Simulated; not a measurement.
# A defect in a wire: SiC wire along [110], 4 atoms a period, H-terminated, Au placed on top of one Si, part 2 of 2

Aim: how much does this defect scatter, and at which energies?

DFT PBE, plane waves, PAW; relaxation of a wire's period (the session's first sound run).

So far. Step 3 (Bands of the perfect wire): At the computed energy nearest the Fermi level there are 0 channels a spin; the gap is 4.62 eV. Step 4 (Relaxing the junction): The largest force component on a free atom ends at 0.023 eV/Å, under the limit of 0.06. Au ends nearest to H at 1.76 Å and Si at 2.84 Å.

## Step 5: The open system

This step: DFT PBE, plane waves, PAW; transmission of a junction in a wire.

The cell is now read as a scatterer between two semi-infinite leads, named by two sites one period apart. The scattering states in its self-consistent potential are matched to the leads' states at each energy. One point across is taken, as for a wire in vacuum.

File input.yaml:

```yaml
crystal:
  lattice:
    - [11.58, 0.0, 0.0]
    - [0.0, 10.749, 0.0]
    - [0.0, 0.0, 28.246024136]
  atoms:
    - { symbol: H, position: [0.287120246, 0.53706541, 0.0] }
    - { symbol: Si, position: [0.367589594, 0.428076052, 0.0] }
    - { symbol: C, position: [0.65061819, 0.570227072, 0.0] }
    - { symbol: H, position: [0.707816418, 0.652152796, 0.0] }
    - { symbol: H, position: [0.706842532, 0.487419408, 0.0] }
    - { symbol: C, position: [0.458408212, 0.433441899, 0.055555556] }
    - { symbol: H, position: [0.488619038, 0.687049105, 0.055555556] }
    - { symbol: H, position: [0.511971577, 0.348164295, 0.055555556] }
    - { symbol: Si, position: [0.560481325, 0.570918001, 0.055555556] }
    - { symbol: H, position: [0.295578739, 0.312101722, 0.0] }
    - { symbol: H, position: [0.287120246, 0.53706541, 0.111111111] }
    - { symbol: Si, position: [0.367589594, 0.428076052, 0.111111111] }
    - { symbol: C, position: [0.65061819, 0.570227072, 0.111111111] }
    - { symbol: H, position: [0.707816418, 0.652152796, 0.111111111] }
    - { symbol: H, position: [0.706842532, 0.487419408, 0.111111111] }
    - { symbol: C, position: [0.458408212, 0.433441899, 0.166666667] }
    - { symbol: H, position: [0.488619038, 0.687049105, 0.166666667] }
    - { symbol: H, position: [0.511971577, 0.348164295, 0.166666667] }
    - { symbol: Si, position: [0.560481325, 0.570918001, 0.166666667] }
    - { symbol: H, position: [0.295578739, 0.312101722, 0.111111111] }
    - { symbol: H, position: [0.287120246, 0.53706541, 0.222222222] }
    - { symbol: Si, position: [0.367589594, 0.428076052, 0.222222222] }
    - { symbol: C, position: [0.65061819, 0.570227072, 0.222222222] }
    - { symbol: H, position: [0.707816418, 0.652152796, 0.222222222] }
    - { symbol: H, position: [0.706842532, 0.487419408, 0.222222222] }
    - { symbol: C, position: [0.458408212, 0.433441899, 0.277777778] }
    - { symbol: H, position: [0.488619038, 0.687049105, 0.277777778] }
    - { symbol: H, position: [0.511971577, 0.348164295, 0.277777778] }
    - { symbol: Si, position: [0.560481325, 0.570918001, 0.277777778] }
    - { symbol: H, position: [0.295578739, 0.312101722, 0.222222222] }
[... 55 atom lines left out ...]
    - { symbol: C, position: [0.458408212, 0.433441899, 0.944444444] }
    - { symbol: H, position: [0.488619038, 0.687049105, 0.944444444] }
    - { symbol: H, position: [0.511971577, 0.348164295, 0.944444444] }
    - { symbol: Si, position: [0.560481325, 0.570918001, 0.944444444] }
    - { symbol: H, position: [0.295578739, 0.312101722, 0.888888889] }
    - { symbol: Au, position: [0.5584824062, 0.8307982761, 0.4994157674], spin: 0.19 }
magnetization:
  spin_polarized: true
kpoints:
  mp_grid: { grid: [1, 1, 3] }
scf:
  occupations: { method: fermi_dirac, width: 0.05 }
hamiltonian:
  xc: pbe
output:
  transmission:
    e_range: [-1.26, 1.26]
    de: 0.035
    kmesh: [1, 1]
    reduced_basis: true
    leads: [[81, 1]]
  dos: { projected: true, e_range: [-4, 3] }
  write_potential: true
  write_density: true
  volumetric_format: npy
  elf: true
basis:
  ecutwfc: "350 eV"
```

Atom lines that are left out differ too.

Started as:

```bash
dft run input.yaml --threads 4 --pin off --max-ram 16384MiB --backend cpu --events-out ev --progress --plain --runs-dir out
```

Wall time 21 min (4 threads of Arm Neoverse V1, shared host); peak memory 8 GiB.

Numbers from this step:

```yaml
energy_at_zero_smearing: -29975.2666 eV
total_moment: 0.9994 μB
absolute_moment: 1.058 μB
transmission_at_the_energy_nearest_the_fermi_level_spin_up: 0
transmission_at_the_energy_nearest_the_fermi_level_spin_down: 0
channels_at_the_energy_nearest_the_fermi_level_spin_up: 0
channels_at_the_energy_nearest_the_fermi_level_spin_down: 0
step_of_the_lead_s_hamiltonian: 2.4 meV
slowest_decay_in_the_lead_at_the_energy_nearest_the_fermi_level: 0.2738 Å⁻¹
```

The transmission by energy, zero at the Fermi level:

| energy (eV) | spin up | spin down |
| --- | --- | --- |
| -1.26 | 0 | 0 |
| -1.19 | 0 | 0 |
| -1.12 | 0 | 0 |
| -1.05 | 0 | 0 |
| -0.98 | 0 | 0 |
| -0.91 | 0 | 0 |
| -0.84 | 0 | 0 |
| -0.77 | 0 | 0 |
| -0.70 | 0 | 0 |
| -0.63 | 0 | 0 |
| -0.59 | 0 | 0 |
| -0.53 | 0 | 0 |
| -0.46 | 0 | 0 |
| -0.39 | 0 | 0 |
| -0.32 | 0 | 0 |
| -0.24 | 0 | 0 |
| -0.17 | 0 | 0 |
| -0.10 | 0 | 0 |
| -0.04 | 0 | 0 |
| 0.00 | 0 | 0 |
| 0.04 | 0 | 0 |
| 0.10 | 0 | 0 |
| 0.17 | 0 | 0 |
| 0.24 | 0 | 0 |
| 0.32 | 0 | 0 |
| 0.39 | 0 | 0 |
| 0.46 | 0 | 0 |
| 0.53 | 0 | 0 |
| 0.59 | 0 | 0 |
| 0.63 | 0 | 0 |
| 0.70 | 0 | 0 |
| 0.77 | 0 | 0 |
| 0.84 | 0 | 0 |
| 0.91 | 0 | 0 |
| 0.98 | 0 | 0 |
| 1.05 | 0 | 0 |
| 1.12 | 0 | 0 |
| 1.19 | 0 | 0 |
| 1.26 | 0 | 0 |

The open channels of the lead by energy, zero at the Fermi level:

| energy (eV) | spin up | spin down |
| --- | --- | --- |
| -1.26 | 0 | 0 |
| -1.19 | 0 | 0 |
| -1.12 | 0 | 0 |
| -1.05 | 0 | 0 |
| -0.98 | 0 | 0 |
| -0.91 | 0 | 0 |
| -0.84 | 0 | 0 |
| -0.77 | 0 | 0 |
| -0.70 | 0 | 0 |
| -0.63 | 0 | 0 |
| -0.59 | 0 | 0 |
| -0.53 | 0 | 0 |
| -0.46 | 0 | 0 |
| -0.39 | 0 | 0 |
| -0.32 | 0 | 0 |
| -0.24 | 0 | 0 |
| -0.17 | 0 | 0 |
| -0.10 | 0 | 0 |
| -0.04 | 0 | 0 |
| 0.00 | 0 | 0 |
| 0.04 | 0 | 0 |
| 0.10 | 0 | 0 |
| 0.17 | 0 | 0 |
| 0.24 | 0 | 0 |
| 0.32 | 0 | 0 |
| 0.39 | 0 | 0 |
| 0.46 | 0 | 0 |
| 0.53 | 0 | 0 |
| 0.59 | 0 | 0 |
| 0.63 | 0 | 0 |
| 0.70 | 0 | 0 |
| 0.77 | 0 | 0 |
| 0.84 | 0 | 0 |
| 0.91 | 0 | 0 |
| 0.98 | 0 | 0 |
| 1.05 | 0 | 0 |
| 1.12 | 0 | 0 |
| 1.19 | 0 | 0 |
| 1.26 | 0 | 0 |

Projected DOS an atom over height of the atomic layer and energy from the Fermi level.  broadened by a Gaussian of 0.15 eV, since few k-points sample the long cell.

Ten even steps from '_' (0.00 states/eV) to '@' (2.33 states/eV), each cell a mean:
```
____________________________________
____________________________________
____________________________________
____________________________________
__________________..________________
____________________________________
____________________________________
__________________..________________
____________________________________
____________________________________
____________________________________
____________________________________
____________________________________
__________________::________________
__________________==________________
__________________@@________________
__..__..__..__..__@@__..__..__..__..
__..__..__..__..__**__..__..__..__..
__::__::__..__..__--__..__::__::__::
::==::==::==::--......--::==::==::==
--------------==::..::==------------
::::::::::::::::::..::::::::::::::::
```
Columns: height of the atomic layer (Å) from 0 to 26.7; rows upwards: energy from the Fermi level (eV) from -3.98 to 1.47.

Spin density in the ca plane at fractional y = 0.562, with atoms of C and Si and H within 0.2 Å of it.

Ten even steps from '0' (-0.15 × 1e-2 e/Å³) to '9' (1.73 × 1e-2 e/Å³), each cell a mean:
```
00000000000000000000000000000000000000000000
00000000000000000000000000000000000000000000
00000000000000000000000000000000000000000000
00000000000000000000000000000000000000000000
00000000000000000000000000000000000000000000
00000000000000000000011100000011100000000000
00000000000000000000112100000012110000000000
00000000000000000000012000000012100000000000
00000000000000000000011000110001100000000000
00000000000000000000111001221001110000000000
00000000000000000000000123333100000000000000
00000000000000000000001147996310000000000000
00000000000000000000001135774211000000000000
00000000000000000000000112222110000000000000
00000000000000000000000001111000000000000000
00000000000000000000000000000000000000000000
00000000000000000000000000000000000000000000
00000000000000000000000000000000000000000000
00000000000000000000000000000000000000000000
00000000000000000000000000000000000000000000
00000000000000000000000000000000000000000000
00000000000000000000000000000000000000000000
00000000000000000000000000000000000000000000
00000000000000000000000000000000000000000000
```
Columns run along c (16.0 Å, from fractional 0.16 to 0.73 of the cell), rows up along a (11.6 Å). Atoms in or near the plane, at fractional coordinates: Si at (0.17, 0.56), C at (0.22, 0.65), Si at (0.28, 0.56), C at (0.33, 0.65), Si at (0.39, 0.56), H at (0.44, 0.29), C at (0.44, 0.65), Si at (0.50, 0.57), H at (0.56, 0.29), C at (0.56, 0.65), Si at (0.61, 0.56), C at (0.67, 0.65), Si at (0.72, 0.56).

ELF in the ca plane at fractional y = 0.562, with atoms of C and Si and H within 0.2 Å of it. It is the smooth field of the valence electrons, not physical close to the nuclei.

Ten even steps from '0' (0.00 × 1e-1) to '9' (9.99 × 1e-1), each cell a mean:
```
00000000000000000000000000000000000000000000
00000000000000000000000000000000000000000000
00000000000000000000000000000000000000000000
00000000000000000000000000000000000000000000
11000000110000001110000001110000011110000011
33100012332100013332000023331000134431000134
65310135665210135664200246653101356653101356
35642366446632465356523564356424663366425653
27874687338864786258855884278746883489647872
78962589779842698789833898789624897898426987
66522246666422256566322366565222465564222565
12233322112233222112233221122333221123443311
00234421001244320001344310002344210013454200
00112110000112110000111100001121100001221100
42100002331000012431000013421000024421000134
98400037997200148986100269984000389973001589
99820179999710399999500599998201899997103899
99930189999810399999600699999301899998103999
99820079999600289999400599998201799996002899
98500048998300059997100279995000389983000589
64100003663000014652000025641000035520000145
10000000110000000100000000100000000000000000
00000000000000000000000000000000000000000000
00000000000000000000000000000000000000000000
```
Columns run along c (16.0 Å, from fractional 0.00 to 0.57 of the cell), rows up along a (11.6 Å). Atoms in or near the plane, at fractional coordinates: C at (0.00, 0.65), Si at (0.06, 0.56), C at (0.11, 0.65), Si at (0.17, 0.56), C at (0.22, 0.65), Si at (0.28, 0.56), C at (0.33, 0.65), Si at (0.39, 0.56), H at (0.44, 0.29), C at (0.44, 0.65), Si at (0.50, 0.57), H at (0.56, 0.29), C at (0.56, 0.65).

Valence density in the ca plane at fractional y = 0.562, with atoms of C and Si and H within 0.2 Å of it. It is the smooth field of the valence electrons, not physical close to the nuclei.

Values in e/Å³, 13 rows by 16 columns, each cell a mean:
```
0.0 0.0 0.0 0.0 0.0 0.0 0.0 0.0 0.0 0.0 0.0 0.0 0.0 0.0 0.0 0.0
0.0 0.0 0.0 0.0 0.0 0.0 0.0 0.0 0.0 0.0 0.0 0.0 0.0 0.0 0.0 0.0
0.0 0.0 0.0 0.0 0.0 0.0 0.0 0.0 0.0 0.0 0.0 0.0 0.0 0.0 0.0 0.0
0.5 0.1 0.3 0.6 0.1 0.2 0.6 0.1 0.1 0.6 0.2 0.1 0.7 0.3 0.1 0.5
1.4 0.4 0.9 1.5 0.4 0.7 1.6 0.5 0.6 1.6 0.7 0.5 1.6 0.9 0.4 1.4
0.6 0.2 0.5 0.6 0.3 0.4 0.6 0.4 0.4 0.6 0.4 0.3 0.5 0.5 0.2 0.5
0.1 0.3 0.2 0.1 0.3 0.2 0.1 0.2 0.2 0.1 0.2 0.3 0.1 0.2 0.3 0.1
0.1 0.1 0.1 0.1 0.1 0.1 0.1 0.1 0.1 0.1 0.1 0.1 0.1 0.1 0.1 0.1
0.3 0.0 0.1 0.3 0.0 0.1 0.3 0.1 0.1 0.3 0.1 0.1 0.4 0.1 0.0 0.3
0.3 0.0 0.1 0.4 0.0 0.1 0.4 0.0 0.1 0.4 0.1 0.0 0.4 0.1 0.0 0.4
0.0 0.0 0.0 0.0 0.0 0.0 0.0 0.0 0.0 0.0 0.0 0.0 0.0 0.0 0.0 0.0
0.0 0.0 0.0 0.0 0.0 0.0 0.0 0.0 0.0 0.0 0.0 0.0 0.0 0.0 0.0 0.0
0.0 0.0 0.0 0.0 0.0 0.0 0.0 0.0 0.0 0.0 0.0 0.0 0.0 0.0 0.0 0.0
```
Columns run along c (16.0 Å, from fractional 0.00 to 0.57 of the cell), rows up along a (11.6 Å). Atoms in or near the plane, at fractional coordinates: C at (0.00, 0.65), Si at (0.06, 0.56), C at (0.11, 0.65), Si at (0.17, 0.56), C at (0.22, 0.65), Si at (0.28, 0.56), C at (0.33, 0.65), Si at (0.39, 0.56), H at (0.44, 0.29), C at (0.44, 0.65), Si at (0.50, 0.57), H at (0.56, 0.29), C at (0.56, 0.65).

The transmission at the computed energy nearest the Fermi level is 0 and 0 for spin up and down, with 0 spin-up and 0 spin-down channels open in the lead. The lead's Hamiltonian steps by 2.4 meV, which the program lets pass, though it counts in the error estimate.

## Step 6: Results

In words: The undoped leads have a gap, so the conductance at their level is exponentially small; the transmission in the bands is what a gate or doping would reach. Transport is coherent and elastic here: the atoms are frozen, so scattering by vibrations plays no part. Adsorbates are named by the site where they were placed; the distances after each relaxation show where they ended. Plain hydrogen on a compound's surface is a simple closure: it may leave surface states, and facets that end in unlike atoms put a field across the wire, both of which shrink the gap. Spin-orbit coupling is left out, which matters for the bands of heavy atoms. No search over magnetic orders was made; another may lie lower. The adsorbed Au moved by 1.8 Å in the relaxation, so the site named is where it was put. A cutoff under the files' recommended one was taken to save time; its effect on T(E) was not tested here.

[Logs are printed without paths, hosts, clocks, repeated set-up lines and the standing remarks that a program may print on its own settings, such as how far it seeks lower states.]

[Hosts, paths, dates, database ids (printed as entryN), source tags and the programs' standing remarks are cut or masked in the printed files.]
